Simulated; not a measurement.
Entries from a set of simulations; values are calculated unless marked as measured.

```
Gap series from V(100) / 4.75 Å vacuum / V(100)
1.0
     3.02600    0.00000    0.00000
     0.00000    3.02600    0.00000
     0.00000    0.00000   64.14000
V
32
Direct
  0.00000 0.00000 0.10914
  0.50000 0.50000 0.13273
  0.00000 0.00000 0.15631
  0.50000 0.50000 0.17990
  0.00000 0.00000 0.20349
  0.50000 0.50000 0.22708
  0.00000 0.00000 0.25067
  0.50000 0.50000 0.27426
  0.00000 0.00000 0.29785
  0.50000 0.50000 0.32144
  0.00000 0.00000 0.34503
  0.50000 0.50000 0.36862
  0.00000 0.00000 0.39220
  0.50000 0.50000 0.41579
  0.00000 0.00000 0.43938
  0.50000 0.50000 0.46297
  0.50000 0.50000 0.53703
  0.00000 0.00000 0.56062
  0.50000 0.50000 0.58421
  0.00000 0.00000 0.60780
  0.50000 0.50000 0.63138
  0.00000 0.00000 0.65497
  0.50000 0.50000 0.67856
  0.00000 0.00000 0.70215
  0.50000 0.50000 0.72574
  0.00000 0.00000 0.74933
  0.50000 0.50000 0.77292
  0.00000 0.00000 0.79651
  0.50000 0.50000 0.82010
  0.00000 0.00000 0.84369
  0.50000 0.50000 0.86727
  0.00000 0.00000 0.89086
# method: plane-wave DFT, PBEsol, PAW files; density and current solved under bias between two reservoirs (Landauer), atoms on ideal sites; PAW set soft_1
# program: unnamed code
# settings of one run: cutoff 420 eV, 6×6×1 k-mesh, Fermi-Dirac occupations, smearing width 0.1 eV, left face V(100), right face V(100), gap 4.75 A, plane to plane, PAW set soft 1
# cost: 3 runs, 52 min in all on 4 threads of Arm Neoverse V1, shared host (the runs of this entry)
# notes: This run has no spin polarisation, although V can carry a moment. The program’s warnings: xc potential rough in thin density. That is far under a work function; overlap of the surface potentials can’t be assumed to explain it, and resonant states of the two faces may carry the current.
# I/V at 0.6 V, gap 3.25 Å: 0.2719 G0 per cell
# I/V at 0.6 V, gap 4.75 Å: 0.1460 G0 per cell
# I/V at 0.6 V, gap 6.5 Å: 0.02132 G0 per cell
# decay constant β over all gaps: 0.792 Å⁻¹
# decay constant β between the two widest gaps: 1.10 Å⁻¹
# apparent barrier ħ²β²/8m from the widest gaps: 1.15 eV
```

[Logs are printed without paths, hosts, clocks, repeated set-up lines and the standing remarks that a program may print on its own settings, such as how far it seeks lower states.]

[Hosts, paths, dates, database ids (printed as entryN), source tags and the programs' standing remarks are cut or masked in the printed files.]
